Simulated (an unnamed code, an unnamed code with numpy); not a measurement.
Computed results, one entry a study.

```cif
data_si
_symmetry_space_group_name_H-M 'Fd-3m:1'
_symmetry_Int_Tables_number 227
_cell_length_a 5.4441
_cell_length_b 5.4441
_cell_length_c 5.4441
_cell_angle_alpha 90.000
_cell_angle_beta 90.000
_cell_angle_gamma 90.000
_cell_volume 161.35
loop_
_atom_site_label
_atom_site_type_symbol
_atom_site_symmetry_multiplicity
_atom_site_Wyckoff_symbol
_atom_site_fract_x
_atom_site_fract_y
_atom_site_fract_z
_atom_site_occupancy
Si1 Si 8 a 0.25000 0.25000 0.25000 1
_calc_subject 'Band extrema and thermoelectric coefficients of Si (3C polytype, cell built by hand)'
_calc_method 'DFT r2SCAN, scalar-relativistic, plane waves, PAW; PAW set soft_1'
_calc_program 'unnamed code and the unnamed code with numpy post-processing'
_calc_settings_of_one_run 'cutoff 500 eV, 8×8×8 k-mesh, fixed occupations, PAW set soft 1'
_calc_cost '7 runs, 23 s in all on 4 threads of Intel Xeon at 2.50GHz (Skylake/Cascade Lake), shared host (the runs of this entry)'
_calc_notes 'At 300 K and 1e18 cm⁻³ the holes give a Lorenz number of 2.15e-8 V²/K², against 1.86e-8 for one parabolic band: non-parabolic or further bands raise it, and so does an edge that the interpolation resolves poorly, so the value is rough. Semilocal functionals usually give gaps that are too small, and light masses that are too light along with them. Without spin–orbit coupling the valence top is threefold; the coupling would split off one band and change the heavy-hole masses. The cell was built by hand with ideal stacking and relaxed free-standing, without a substrate.'
_calc_gap '0.771 eV, indirect'
_calc_valence_band_maximum 'Γ'
_calc_conduction_band_minimum 'Γ–X at 0.84'
_calc_electron_masses_m '0.191, 0.191, 0.934'
_calc_electron_valleys '6'
_calc_hole_masses_along_100_from_the_top_branch_down_m '0.252, 0.252, 0.172'
_calc_hole_masses_along_111_from_the_top_branch_down_m '0.63, 0.63, 0.0947'
_calc_seebeck_coefficient_at_300_k_n_type_1e19_cm_minus3_x_y_z '-311, -311, -311 µV/K'
_calc_seebeck_coefficient_at_300_k_p_type_1e19_cm_minus3_x_y_z '323, 323, 323 µV/K'
```

```cif
data_gaas
_symmetry_space_group_name_H-M 'F-43m'
_symmetry_Int_Tables_number 216
_cell_length_a 5.6653
_cell_length_b 5.6653
_cell_length_c 5.6653
_cell_angle_alpha 90.000
_cell_angle_beta 90.000
_cell_angle_gamma 90.000
_cell_volume 181.83
loop_
_atom_site_label
_atom_site_type_symbol
_atom_site_symmetry_multiplicity
_atom_site_Wyckoff_symbol
_atom_site_fract_x
_atom_site_fract_y
_atom_site_fract_z
_atom_site_occupancy
Ga1 Ga 4 a 0.00000 0.00000 0.00000 1
As1 As 4 c 0.25000 0.25000 0.25000 1
_calc_subject 'Band extrema and thermoelectric coefficients of GaAs (3C polytype, cell built by hand)'
_calc_method 'DFT r2SCAN, scalar-relativistic, plane waves, PAW; PAW set soft_1'
_calc_program 'unnamed code and the unnamed code with numpy post-processing'
_calc_settings_of_one_run 'cutoff 500 eV, 8×8×8 k-mesh, fixed occupations, PAW set soft 1'
_calc_cost '7 runs, 56 s in all on 4 threads of Intel Xeon at 2.50GHz (Skylake/Cascade Lake), shared host (the runs of this entry)'
_calc_notes 'The valence top is 3-fold degenerate, so holes have several branches whose masses depend on direction. Spin–orbit coupling, left out here, would split a branch off, which lowers the hole density of states and the p-type Seebeck coefficient. Semilocal functionals usually give gaps that are too small, and light masses that are too light along with them. Spin–orbit coupling is left out, which can shift and split bands of the heavier elements. The cell was built by hand with ideal stacking and relaxed free-standing, without a substrate.'
_calc_gap '0.970 eV, direct'
_calc_valence_band_maximum 'Γ'
_calc_conduction_band_minimum 'Γ'
_calc_electron_masses_m '0.0512, 0.0512, 0.0512'
_calc_hole_masses_along_100_from_the_top_branch_down_m '0.341, 0.341, 0.0507'
_calc_hole_masses_along_111_from_the_top_branch_down_m '0.794, 0.794, 0.0434'
_calc_seebeck_coefficient_at_300_k_p_type_1e19_cm_minus3_x_y_z '340, 340, 340 µV/K'
```

[Launcher and loader lines and one remark on files are left out of these logs.]

[Logs are printed without paths, hosts, clocks, repeated set-up lines and the standing remarks that a program may print on its own settings, such as how far it seeks lower states.]

[Hosts, paths, dates, database ids (printed as entryN), source tags and the programs' standing remarks are cut or masked in the printed files.]
